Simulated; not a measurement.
# Scatterers in a linear Tc chain, part 2 of 6

Which defect blocks the current most, and in which spin?

DFT RPBE, plane waves, PAW; relaxation of a chain's period (the session's first sound run).

So far. Step 2 (Relaxing the period): The cell's length comes to 2.181 Å with no moment. That is -20 % against the start, more than a small adjustment. Step 3 (The wire at its relaxed period): At the computed energy nearest the Fermi level there are 6 channels a spin, and the thermal average gives 6.00 G₀.

## Step 4: Relaxation of the scattering region, 13 atoms, defect S set into the chain

This step: DFT RPBE, plane waves, PAW; relaxation of a junction in a chain, ends held.

System of this step: linear Tc chain, S set into the chain. The cell holds 13 atoms: 12 Tc and 1 S. Cell: a = 7.500 Å, b = 7.500 Å, c = 28.225 Å, α = 90.0°, β = 90.0°, γ = 90.0°. Regions: held atoms, 7 atoms (7 Tc); free atoms, 6 atoms (5 Tc and 1 S). Vacuum lies along a and b. The structure's axis is c.

6 atoms at the defect are free to relax, while 7 stay where the perfect chain has them, so that the ends still repeat as a lead.

Contents of input.yaml:

```yaml
crystal:
  lattice:
    - [7.5, 0.0, 0.0]
    - [0.0, 7.5, 0.0]
    - [0.0, 0.0, 28.2248045089]
  atoms:
    - { symbol: Tc, position: [0.5, 0.5, 0.0] }
    - { symbol: Tc, position: [0.5, 0.5, 0.077269518] }
    - { symbol: Tc, position: [0.5, 0.5, 0.154539036] }
    - { symbol: Tc, position: [0.5, 0.5, 0.231808554] }
    - { symbol: Tc, position: [0.5, 0.5, 0.309078072] }
    - { symbol: Tc, position: [0.5, 0.5, 0.38634759] }
    - { symbol: Tc, position: [0.5, 0.5, 0.463617109] }
    - { symbol: Tc, position: [0.5, 0.5, 0.61365241] }
    - { symbol: Tc, position: [0.5, 0.5, 0.690921928] }
    - { symbol: Tc, position: [0.5, 0.5, 0.768191446] }
    - { symbol: Tc, position: [0.5, 0.5, 0.845460964] }
    - { symbol: Tc, position: [0.5, 0.5, 0.922730482] }
    - { symbol: S, position: [0.5, 0.5, 0.548436119] }
kpoints:
  mp_grid: { grid: [1, 1, 3] }
scf:
  occupations: { method: fermi_dirac, width: 0.05 }
hamiltonian:
  xc: rpbe
relax:
  constraints: [{ sites: [0, 1, 2, 3, 9, 10, 11] }]
  f_tol: 0.03
  max_steps: 40
```

Run with:

```sh
$ dft run input.yaml --threads 4 --pin off --max-ram 8192MiB --backend cpu --events-out ev --progress --plain --runs-dir out
```

Numbers of over 12 decimals in the logs are rounded to 6 here.

What it wrote:

```text
[...]
Crystal: 13 atoms, lattice volume = 1587.645 Å³
Basis set: ecut = 500 eV, 40439 PW (Γ), exchange–correlation on 120×120×432 points (8 copies of the dense FFT grid, shifted against one another)
Bands: 112, of which v1, the nominal top of the filled ones, is band 93 counted from 1 (92 counted from 0)
Symmetry: 8 space group operations
[...]
k-points: 2 of 3 (time reversal used)
[...]
SCF iter   1: F=—  HF=-65730.977438 eV  |F-HF|=—  |Δ(HF+E_count)|=         —  Δρ=3.90e-2  dr2=7.55e1  ethr=3.10e-3  ⟨swp⟩=6.5  Hψ=793  notcnv=0
[...]
SCF iter  12: F=-65718.621431 eV  HF=-65718.621446 eV  |F-HF|=1.47e-5  |Δ(HF+E_count)|=   4.17e-6  Δρ=1.53e-5  dr2=1.48e-5  ethr=1.21e-8  ⟨swp⟩=3.0  Hψ=726  notcnv=0
SCF 1 converged in 12 iterations: F = -65718.621431 eV  dr2 = 1.48e-5
[...]
relax step   1: F+E_penalty+E_count = -65718.62143118 eV  Δ(F+E_penalty+E_count) = +0.000e0 eV  max|allowed force component| = 1.337e1 eV/Å  Δτ_max = 0.0000 Å  (12 SCF iters, dr2 threshold 2.25e-5 eV, accepted)
[...]
SCF iter   1: F=—  HF=-65721.275187 eV  |F-HF|=—  |Δ(HF+E_count)|=         —  Δρ=1.46e-2  dr2=1.28e1  ethr=3.10e-3  ⟨swp⟩=5.0  Hψ=508  notcnv=0
[...]
SCF iter   9: F=-65720.864081 eV  HF=-65720.864101 eV  |F-HF|=2.05e-5  |Δ(HF+E_count)|=   5.60e-6  Δρ=2.30e-5  dr2=2.17e-5  ethr=5.38e-8  ⟨swp⟩=3.0  Hψ=637  notcnv=0
SCF 2 converged in 9 iterations: F = -65720.864081 eV  dr2 = 2.17e-5
relax step   2: F+E_penalty+E_count = -65720.86408063 eV  Δ(F+E_penalty+E_count) = -2.243e0 eV  max|allowed force component| = 3.128e0 eV/Å  Δτ_max = 0.1952 Å  (9 SCF iters, dr2 threshold 1.00e-4 eV, accepted)
SCF iter   1: F=—  HF=-65721.763965 eV  |F-HF|=—  |Δ(HF+E_count)|=         —  Δρ=1.05e-2  dr2=1.05e1  ethr=3.10e-3  ⟨swp⟩=5.0  Hψ=739  notcnv=0
[...]
SCF iter   9: F=-65721.339082 eV  HF=-65721.339113 eV  |F-HF|=3.12e-5  |Δ(HF+E_count)|=   1.08e-5  Δρ=2.97e-5  dr2=3.22e-5  ethr=5.38e-8  ⟨swp⟩=3.0  Hψ=715  notcnv=0
SCF 3 converged in 9 iterations: F = -65721.339082 eV  dr2 = 3.22e-5
relax step   3: F+E_penalty+E_count = -65721.33908228 eV  Δ(F+E_penalty+E_count) = -4.750e-1 eV  max|allowed force component| = 1.205e0 eV/Å  Δτ_max = 0.1562 Å  (9 SCF iters, dr2 threshold 1.00e-4 eV, accepted)
[...]
relax step   4: F+E_penalty+E_count = -65721.36863023 eV  Δ(F+E_penalty+E_count) = -2.955e-2 eV  max|allowed force component| = 5.310e-1 eV/Å  Δτ_max = 0.0332 Å  (8 SCF iters, dr2 threshold 9.07e-5 eV, accepted)
[...]
relax step   5: F+E_penalty+E_count = -65721.37460947 eV  Δ(F+E_penalty+E_count) = -5.979e-3 eV  max|allowed force component| = 1.403e-1 eV/Å  Δτ_max = 0.0256 Å  (8 SCF iters, dr2 threshold 4.18e-5 eV, accepted)
[...]
relax step   6: F+E_penalty+E_count = -65721.37554537 eV  Δ(F+E_penalty+E_count) = -9.359e-4 eV  max|allowed force component| = 1.969e-2 eV/Å  Δτ_max = 0.0088 Å  (9 SCF iters, dr2 threshold 1.38e-6 eV, accepted)
[...]
SCF iter   3: F=-65721.375546 eV  HF=-65721.375546 eV  |F-HF|=3.75e-8  |Δ(HF+E_count)|=   7.54e-9  Δρ=1.21e-6  dr2=4.36e-8  ethr=5.38e-11  ⟨swp⟩=3.0  Hψ=731  notcnv=0
SCF 7 converged in 3 iterations: F = -65721.375546 eV  dr2 = 4.36e-8
relax step   7: F+E_penalty+E_count = -65721.37554556 eV  Δ(F+E_penalty+E_count) = -1.923e-7 eV  max|allowed force component| = 1.971e-2 eV/Å  Δτ_max = 0.0000 Å  (3 SCF iters, accepted)
SCF converged after 3 iterations
Free energy (F): -65721.375546 eV
[...]
Internal energy: -65721.069630 eV  (E = F + TS)
E sigma→0 (E₀):  -65721.222588 eV
Entropy (-TS):   -0.305915 eV (-23.532 meV/atom)
Fermi energy:    -1.425509 eV
[...]
--- Forces (eV/Å), atoms counted from 1 ---
  atom   1  Tc     0.00000000     0.00000000     0.84846904
  atom   2  Tc     0.00000000     0.00000000    -0.52162513
  atom   3  Tc    -0.00000000     0.00000000    -1.03090749
  atom   4  Tc    -0.00000000     0.00000000     0.28143699
  atom   5  Tc    -0.00000000     0.00000000    -0.01307538
  atom   6  Tc     0.00000000     0.00000000    -0.01970922
  atom   7  Tc     0.00000000     0.00000000     0.01365350
  atom   8  Tc    -0.00000000     0.00000000     0.00923668
  atom   9  Tc     0.00000000     0.00000000     0.00148908
  atom  10  Tc    -0.00000000     0.00000000     1.85404913
  atom  11  Tc    -0.00000000     0.00000000    -0.80160395
  atom  12  Tc     0.00000000     0.00000000    -0.61474827
  atom  13  S     -0.00000000     0.00000000    -0.00659515
  max |Σ_I F_I| component: 6.98e-5 eV/Å
--- Relaxed structure (7 steps of the walk, 7 accepted, 0 SCFs on fresh bases) ---
  F+E_penalty+E_count = -65721.37554556 eV   max|allowed force component| = 1.971e-2 eV/Å
  atoms:
    - { symbol: Tc, position: [0.5, 0.5, 0.0] }
    - { symbol: Tc, position: [0.5, 0.5, 0.077269518] }
    - { symbol: Tc, position: [0.5, 0.5, 0.154539036] }
    - { symbol: Tc, position: [0.5, 0.5, 0.231809] }
    - { symbol: Tc, position: [0.5, 0.5, 0.303610] }
    - { symbol: Tc, position: [0.5, 0.5, 0.389174] }
    - { symbol: Tc, position: [0.5, 0.5, 0.458384] }
    - { symbol: Tc, position: [0.5, 0.5, 0.617358] }
    - { symbol: Tc, position: [0.5, 0.5, 0.687093] }
    - { symbol: Tc, position: [0.5, 0.5, 0.768191446] }
    - { symbol: Tc, position: [0.5, 0.5, 0.845460964] }
    - { symbol: Tc, position: [0.5, 0.5, 0.922730] }
    - { symbol: S, position: [0.5, 0.5, 0.537769] }
```

Wall time 58 s (4 threads of Arm Neoverse V2, shared host); peak memory 2.3 GiB.

The steps of the relaxation:

```tsv
step	energy less that of the first step (eV)	largest force component (eV/Å)
1	0.0000	13.3722
2	-2.2427	3.1282
3	-2.7177	1.2048
4	-2.7472	0.5310
5	-2.7532	0.1403
6	-2.7541	0.0197
7	-2.7541	0.0197
```

The run keeps the 8 symmetry operations that it works with, so distortions that break them were not tested.

The atoms that moved most (Å):

```tsv
atom	dx	dy	dz	length
S13	0.000	0.000	-0.301	0.301
Tc5	0.000	0.000	-0.154	0.154
Tc7	0.000	0.000	-0.148	0.148
Tc9	0.000	0.000	-0.108	0.108
Tc8	0.000	0.000	0.105	0.105
Tc6	0.000	0.000	0.080	0.080
```

Final coordinates:

```cif
data_structure
_symmetry_space_group_name_H-M 'P 1'
_symmetry_Int_Tables_number 1
_cell_length_a 7.5000
_cell_length_b 7.5000
_cell_length_c 28.2248
_cell_angle_alpha 90.000
_cell_angle_beta 90.000
_cell_angle_gamma 90.000
_cell_volume 1587.65
loop_
_atom_site_label
_atom_site_type_symbol
_atom_site_fract_x
_atom_site_fract_y
_atom_site_fract_z
_atom_site_occupancy
Tc1 Tc 0.50000 0.50000 0.00000 1
Tc2 Tc 0.50000 0.50000 0.07727 1
Tc3 Tc 0.50000 0.50000 0.15454 1
Tc4 Tc 0.50000 0.50000 0.23181 1
Tc5 Tc 0.50000 0.50000 0.30361 1
Tc6 Tc 0.50000 0.50000 0.38917 1
Tc7 Tc 0.50000 0.50000 0.45838 1
Tc8 Tc 0.50000 0.50000 0.61736 1
Tc9 Tc 0.50000 0.50000 0.68709 1
Tc10 Tc 0.50000 0.50000 0.76819 1
Tc11 Tc 0.50000 0.50000 0.84546 1
Tc12 Tc 0.50000 0.50000 0.92273 1
S13 S 0.50000 0.50000 0.53777 1
```

This step gave:

```yaml
energy_at_zero_smearing: -65721.2226 eV
```

The largest force component on a free atom ends at 0.020 eV/Å, under the limit of 0.03. S ends nearest to Tc at 2.24 Å and Tc at 2.25 Å.

(Part 2 of 6 ends here.)

[Logs are printed without paths, hosts, clocks, repeated set-up lines and the standing remarks that a program may print on its own settings, such as how far it seeks lower states.]

[Hosts, paths, dates, database ids (printed as entryN), source tags and the programs' standing remarks are cut or masked in the printed files.]
